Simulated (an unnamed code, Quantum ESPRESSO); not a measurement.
# Computing U for Hf in Hf3AlO8 in the doped fluorite structure, part 2 of 3

Linear response gives U from how a shell's filling answers a small shift of its potential. The runs below do this for Hf3AlO8 in the doped fluorite structure.

functionals named at each step; plane waves, U on orthogonalised atomic orbitals unless named otherwise, collinear spin, no spin–orbit coupling.

So far, computed U (eV): step 4 (PBEsol, q = 0 alone, QE, GBRV) 2.92.

### Step 7. PBEsol, q-mesh 2×2×2, with V, QE, GBRV

Level of this step: PBEsol with U on Hf d by linear response and V(Hf–O) computed, ortho-atomic projectors, GBRV potentials (Quantum ESPRESSO).

With the ligand p shell among the responding shells, the off-diagonal response gives the inter-site V too, and the on-site U can change with the larger space. hp.x does this by perturbation theory on a saved ground state with a vanishing U.

File hp.in:

```
&inputhp
  prefix = 'pw'
  outdir = './tmp/'
  nq1 = 2, nq2 = 2, nq3 = 2
  conv_thr_chi = 1.0e-06
  iverbosity = 2
/
```

Started as:

```console
$ OMP_NUM_THREADS=1 mpirun -n 16 hp.x -nk 16 -in hp.in > hp.out
```

The program printed:

```text
[banner, memory and clock lines left out]
Program HP v.7.5 starts
[...]
Calculation of Hubbard parameters using the HP code based on DFPT
[...]
Exchange-correlation= PBESOL
[...]
unit-cell volume          =      833.1497 (a.u.)^3
     number of atoms/cell      =            12
[...]
Input Hubbard parameters (in eV):
[...]
The grid of q-points ( 2, 2, 2)  (  6 q-points ) :
[...]
Calculation for q #   1 = (   0.0000000   0.0000000   0.0000000 )
[...]
unit-cell volume          =     833.1497 (a.u.)^3
     number of atoms/cell      =           12
[...]
number of electrons       =        87.00
     number of Kohn-Sham states=           52
     kinetic-energy cutoff     =      45.0000  Ry
     charge density cutoff     =     360.0000  Ry
     Exchange-correlation= PBESOL
[...]
Hubbard projectors: ortho-atomic
[...]
16 Sym. Ops., with inversion, found
[...]
number of k points=    18  Fermi-Dirac smearing, width (Ry)=  0.0037
[...]
Number of occupied Hubbard levels =   44.0505
     Atomic wfc used for Hubbard projectors are orthogonalized
[...]
G cutoff =  807.4051  (  96105 G-vectors)     FFT grid: ( 60, 60, 60)
     G cutoff =  403.7025  (  33881 G-vectors)  smooth grid: ( 45, 45, 45)
[...]
Atomic wfc used for the projector on the Hubbard manifold are orthogonalized
[...]
atom #  4   q point #   4   iter #   1
      chi:   1   0.0234039485
      chi:   2   0.0234039485
      chi:   3   0.0234039485
[...]
chi:  10   0.0054996660
      chi:  11   0.0054996660
[...]
atom #  4   q point #   4   iter #   2
      chi:   1   0.0128387229   residue:    0.0105652257
      chi:   2   0.0128387229   residue:    0.0105652257
      chi:   3   0.0128387229   residue:    0.0105652257
[...]
atom #  4   q point #   4   iter #   3
[...]
atom #  4   q point #   4   iter #  12
[...]
atom #  4   q point #   4   iter #  13
[...]
chi:  10  -0.0005888189   residue:    0.0000001744
      chi:  11  -0.0005888189   residue:    0.0000001744
[...]
CONVERGENCE HAS BEEN REACHED
[...]
q #   1 =  0.000000000   0.000000000   0.000000000
[...]
q #   2 =  0.000000000   0.000000000  -0.500000000
[...]
q #   3 =  0.000000000  -0.500000000  -0.500000000
[...]
q #   4 = -0.500000000  -0.500000000  -0.500000000
[...]
Post-processing calculation of Hubbard parameters ...
[...]
```

Bare and screened response, and U:

| site | electrons | χ₀ (1/eV) | χ (1/eV) | U (eV) |
| --- | --- | --- | --- | --- |
| Hf (site 1 of hp.x) | 1.912 | -0.2516 | -0.1453 | 3.30 |
| Hf (site 2 of hp.x) | 1.912 | -0.2516 | -0.1453 | 3.30 |
| Hf (site 3 of hp.x) | 1.912 | -0.2516 | -0.1453 | 3.30 |
| O (site 4 of hp.x) | 4.789 | -0.2744 | -0.07478 | 9.90 |
| O (site 5 of hp.x) | 4.789 | -0.2744 | -0.07478 | 9.90 |
| O (site 6 of hp.x) | 4.789 | -0.2744 | -0.07478 | 9.90 |
| O (site 7 of hp.x) | 4.789 | -0.2744 | -0.07478 | 9.90 |
| O (site 8 of hp.x) | 4.789 | -0.2744 | -0.07478 | 9.90 |
| O (site 9 of hp.x) | 4.789 | -0.2744 | -0.07478 | 9.90 |
| O (site 10 of hp.x) | 4.789 | -0.2744 | -0.07478 | 9.90 |
| O (site 11 of hp.x) | 4.789 | -0.2744 | -0.07478 | 9.90 |

For Hf the on-site elements alone give 1/χ₀ − 1/χ = 2.91 eV, and the program reports 3.30 eV from the full matrices.

Inter-site terms:

| pair | distance (Å) | V (eV) |
| --- | --- | --- |
| Hf–O | 2.17 | 0.79 |

Hubbard_parameters.dat:

```text
=-------------------------------------------------------------------------------=

                                 Hubbard U parameters:

       site n.  type  label  spin  new_type  new_label  manifold  Hubbard U (eV)
         1        1   Hf       1      1         Hf         5d       3.3026
         2        1   Hf       1      1         Hf         5d       3.3026
         3        1   Hf       1      1         Hf         5d       3.3026
         4        2   O        1      2         O          2p       9.8957
         5        2   O        1      2         O          2p       9.8957
         6        2   O        1      2         O          2p       9.8957
         7        2   O        1      2         O          2p       9.8957
         8        2   O        1      2         O          2p       9.8957
         9        2   O        1      2         O          2p       9.8957
        10        2   O        1      2         O          2p       9.8957
        11        2   O        1      2         O          2p       9.8957

  =-------------------------------------------------------------------------------=

                           Hubbard V parameters:
                      (adapted for a supercell 3x3x3)

            Atom 1     Atom 2    Distance (Bohr)  Hubbard V (eV)

             1 Hf       1 Hf        0.000000        3.3026
             1 Hf      10 O         4.097984        0.7859
             1 Hf       8 O         4.097984        0.7859
             1 Hf       7 O         4.097984        0.7859
             1 Hf      69 O         4.097984        0.7859
             1 Hf      66 O         4.097984        0.7859
             1 Hf      65 O         4.097984        0.7859
             1 Hf       4 O         4.097984        0.7859
             1 Hf      71 O         4.097984        0.7859
             1 Hf     194 Hf        6.653641        0.0310
             1 Hf     171 Hf        6.653641        0.0310
             1 Hf      98 Hf        6.653641        0.0310
             1 Hf      75 Hf        6.653641        0.0310
             1 Hf      63 Hf        6.653641        0.0310
             1 Hf      62 Hf        6.653641        0.0310
             1 Hf       3 Hf        6.653641        0.0310
             1 Hf       2 Hf        6.653641        0.0310
             1 Hf     102 O         7.766331       -0.0335
             1 Hf      77 O         7.766331       -0.0335
             1 Hf     200 O         7.766331       -0.0335
             1 Hf     178 O         7.766331       -0.0335
             1 Hf     164 O         7.766331       -0.0335
             1 Hf     139 O         7.766331       -0.0335
             1 Hf      57 O         7.766331       -0.0335
             1 Hf      29 O         7.766331       -0.0335
             1 Hf     107 O         7.766331       -0.0335
             1 Hf      83 O         7.766331       -0.0335
             1 Hf      54 O         7.766331       -0.0335
             1 Hf      33 O         7.766331       -0.0335
             1 Hf     196 O         7.766331       -0.0335
             1 Hf     172 O         7.766331       -0.0335
             1 Hf     163 O         7.766331       -0.0335
             1 Hf     142 O         7.766331       -0.0335
             1 Hf      11 O         7.862119       -0.0512
             1 Hf       9 O         7.862119       -0.0512
             1 Hf       6 O         7.862119       -0.0512
             1 Hf       5 O         7.862119       -0.0512
             1 Hf      70 O         7.862119       -0.0512
             1 Hf      68 O         7.862119       -0.0512
             1 Hf      67 O         7.862119       -0.0512
             1 Hf      64 O         7.862119       -0.0512
             1 Hf     157 Hf        9.409669       -0.0816
             1 Hf     133 Hf        9.409669       -0.0683
             1 Hf      61 Hf        9.409669       -0.0683
             1 Hf      21 O        10.190110       -0.1560
             1 Hf     208 O        10.190110       -0.1560
```

U on Hf is 3.30 eV. No earlier run differs from this one in a single respect, so no shift is read off.

Spin is switched off in this run, so a non-magnetic state is imposed, not found.

### Step 8. PBEsol, q-mesh 2×2×2, from U = 3 eV, QE, GBRV

The response is now measured on a state that already has a U. Where the value that comes out equals the one put in, U is self-consistent. hp.x does this by perturbation theory on a saved ground state with the starting U. Its pw.x runs are not shown.

hp.in is that of step 7.

The program printed:

```text
[banner, memory and clock lines left out]
Program HP v.7.5 starts
[...]
Calculation of Hubbard parameters using the HP code based on DFPT
[...]
Exchange-correlation= PBESOL
[...]
unit-cell volume          =      833.1497 (a.u.)^3
     number of atoms/cell      =            12
[...]
Input Hubbard parameters (in eV):
[...]
The grid of q-points ( 2, 2, 2)  (  6 q-points ) :
[...]
CONVERGENCE HAS BEEN REACHED
[...]
q #   1 =  0.000000000   0.000000000   0.000000000
[...]
q #   2 =  0.000000000   0.000000000  -0.500000000
[...]
q #   3 =  0.000000000  -0.500000000  -0.500000000
[...]
q #   4 = -0.500000000   0.000000000   0.000000000
[...]
q #   5 = -0.500000000   0.000000000  -0.500000000
[...]
q #   6 = -0.500000000  -0.500000000  -0.500000000
[...]
Post-processing calculation of Hubbard parameters ...
[...]
```

Site by site:

| site | electrons | χ₀ (1/eV) | χ (1/eV) | U (eV) |
| --- | --- | --- | --- | --- |
| Hf (site 1 of hp.x) | 1.783 | -0.2270 | -0.1374 | 2.87 |
| Hf (site 2 of hp.x) | 1.783 | -0.2270 | -0.1374 | 2.87 |
| Hf (site 3 of hp.x) | 1.783 | -0.2270 | -0.1374 | 2.87 |

For Hf the on-site elements alone give 1/χ₀ − 1/χ = 2.87 eV, and the program reports 2.87 eV from the full matrices.

U on Hf is 2.87 eV. No earlier run differs from this one in a single respect, so no shift is read off.

Spin is switched off in this run, so a non-magnetic state is imposed, not found.

### Step 9. PBEsol, q-mesh 2×2×2, atomic projectors, QE, GBRV

The orbitals on which electrons are counted define U, so another set of projectors gives another number. hp.x does this by perturbation theory on a saved ground state with a vanishing U. Its pw.x runs are not shown.

hp.in is that of step 8.

The program printed:

```text
[banner, memory and clock lines left out]
Program HP v.7.5 starts
[...]
Calculation of Hubbard parameters using the HP code based on DFPT
[...]
Exchange-correlation= PBESOL
[...]
unit-cell volume          =      833.1497 (a.u.)^3
     number of atoms/cell      =            12
[...]
Input Hubbard parameters (in eV):
[...]
The grid of q-points ( 2, 2, 2)  (  6 q-points ) :
[...]
CONVERGENCE HAS BEEN REACHED
[...]
q #   1 =  0.000000000   0.000000000   0.000000000
[...]
q #   2 =  0.000000000   0.000000000  -0.500000000
[...]
q #   3 =  0.000000000  -0.500000000  -0.500000000
[...]
q #   4 = -0.500000000   0.000000000   0.000000000
[...]
q #   5 = -0.500000000   0.000000000  -0.500000000
[...]
q #   6 = -0.500000000  -0.500000000  -0.500000000
[...]
Post-processing calculation of Hubbard parameters ...
[...]
```

The response of each shell:

| site | electrons | χ₀ (1/eV) | χ (1/eV) | U (eV) |
| --- | --- | --- | --- | --- |
| Hf (site 1 of hp.x) | 3.743 | -0.3518 | -0.2151 | 1.81 |
| Hf (site 2 of hp.x) | 3.743 | -0.3518 | -0.2151 | 1.81 |
| Hf (site 3 of hp.x) | 3.743 | -0.3518 | -0.2151 | 1.81 |

For Hf the on-site elements alone give 1/χ₀ − 1/χ = 1.81 eV, and the program reports 1.81 eV from the full matrices.

Hubbard_parameters.dat:

```text
=-------------------------------------------------------------------------------=

                                 Hubbard U parameters:

       site n.  type  label  spin  new_type  new_label  manifold  Hubbard U (eV)
         1        1   Hf       1      1         Hf         5d       1.8074
         2        1   Hf       1      1         Hf         5d       1.8074
         3        1   Hf       1      1         Hf         5d       1.8074

  =-------------------------------------------------------------------------------=

          chi0 matrix :
   -0.351795    0.001957    0.001957    0.000714    0.000110    0.001957    0.000714    0.001957
    0.000110    0.000077    0.000110    0.000110    0.000714    0.001957    0.001957    0.000077
    0.000110    0.001957    0.000077    0.001957    0.000110    0.000029    0.000110    0.000110

    0.001957   -0.351795    0.001957    0.000110    0.000714    0.001957    0.001957    0.000714
    0.001957    0.000110    0.000077    0.001957    0.001957    0.000714    0.000110    0.000110
    0.000077    0.000110    0.001957    0.000077    0.000110    0.000110    0.000029    0.000110

    0.001957    0.001957   -0.351795    0.001957    0.001957    0.000714    0.000110    0.001957
    0.000714    0.000110    0.001957    0.000077    0.001957    0.000110    0.000714    0.001957
    0.000110    0.000077    0.000110    0.000110    0.000077    0.000110    0.000110    0.000029

    0.000714    0.000110    0.001957   -0.351795    0.001957    0.001957    0.000077    0.000110
    0.000110    0.000714    0.001957    0.000110    0.000077    0.000110    0.001957    0.000714
    0.001957    0.001957    0.000029    0.000110    0.000110    0.000077    0.001957    0.000110

    0.000110    0.000714    0.001957    0.001957   -0.351795    0.001957    0.000110    0.000077
    0.001957    0.001957    0.000714    0.001957    0.000110    0.000077    0.000110    0.001957
    0.000714    0.000110    0.000110    0.000029    0.000110    0.001957    0.000077    0.000110

    0.001957    0.001957    0.000714    0.001957    0.001957   -0.351795    0.000110    0.001957
    0.000077    0.000110    0.001957    0.000714    0.001957    0.000110    0.000077    0.001957
    0.000110    0.000714    0.000110    0.000110    0.000029    0.000110    0.000110    0.000077

    0.000714    0.001957    0.000110    0.000077    0.000110    0.000110   -0.351795    0.001957
    0.001957    0.000714    0.000110    0.001957    0.000077    0.001957    0.000110    0.000029
    0.000110    0.000110    0.000714    0.001957    0.001957    0.000077    0.000110    0.001957

    0.001957    0.000714    0.001957    0.000110    0.000077    0.001957    0.001957   -0.351795
    0.001957    0.000110    0.000714    0.001957    0.001957    0.000077    0.000110    0.000110
    0.000029    0.000110    0.001957    0.000714    0.000110    0.000110    0.000077    0.000110

    0.000110    0.001957    0.000714    0.000110    0.001957    0.000077    0.001957    0.001957
   -0.351795    0.001957    0.001957    0.000714    0.000110    0.000110    0.000077    0.000110
    0.000110    0.000029    0.001957    0.000110    0.000714    0.001957    0.000110    0.000077

    0.000077    0.000110    0.000110    0.000714    0.001957    0.000110    0.000714    0.000110
    0.001957   -0.351795    0.001957    0.001957    0.000029    0.000110    0.000110    0.000077
    0.001957    0.000110    0.000077    0.000110    0.001957    0.000714    0.001957    0.001957

    0.000110    0.000077    0.001957    0.001957    0.000714    0.001957    0.000110    0.000714
    0.001957    0.001957   -0.351795    0.001957    0.000110    0.000029    0.000110    0.001957
    0.000077    0.000110    0.000110    0.000077    0.000110    0.001957    0.000714    0.000110

    0.000110    0.001957    0.000077    0.000110    0.001957    0.000714    0.001957    0.001957
    0.000714    0.001957    0.001957   -0.351795    0.000110    0.000110    0.000029    0.000110
    0.000110    0.000077    0.001957    0.000110    0.000077    0.001957    0.000110    0.000714

    0.000714    0.001957    0.001957    0.000077    0.000110    0.001957    0.000077    0.001957
    0.000110    0.000029    0.000110    0.000110   -0.351795    0.001957    0.001957    0.000714
    0.000110    0.001957    0.000714    0.001957    0.000110    0.000077    0.000110    0.000110

    0.001957    0.000714    0.000110    0.000110    0.000077    0.000110    0.001957    0.000077
    0.000110    0.000110    0.000029    0.000110    0.001957   -0.351795    0.001957    0.000110
    0.000714    0.001957    0.001957    0.000714    0.001957    0.000110    0.000077    0.001957

    0.001957    0.000110    0.000714    0.001957    0.000110    0.000077    0.000110    0.000110
    0.000077    0.000110    0.000110    0.000029    0.001957    0.001957   -0.351795    0.001957
```

U on Hf is 1.81 eV. No earlier run differs from this one in a single respect, so no shift is read off.

Spin is switched off in this run, so a non-magnetic state is imposed, not found.

[end of part 2 of 3]

[Logs and program files are shortened in this print: banners, set-up blocks, solver, clock and traceback lines can be left out without a mark of their own.]

[Logs are printed without paths, hosts, clocks, repeated set-up lines and the standing remarks that a program may print on its own settings, such as how far it seeks lower states.]

[Hosts, paths, dates, database ids (printed as entryN), source tags and the programs' standing remarks are cut or masked in the printed files.]

[Where a cell is said to come from a database of computed structures, the database is the Materials Project.]
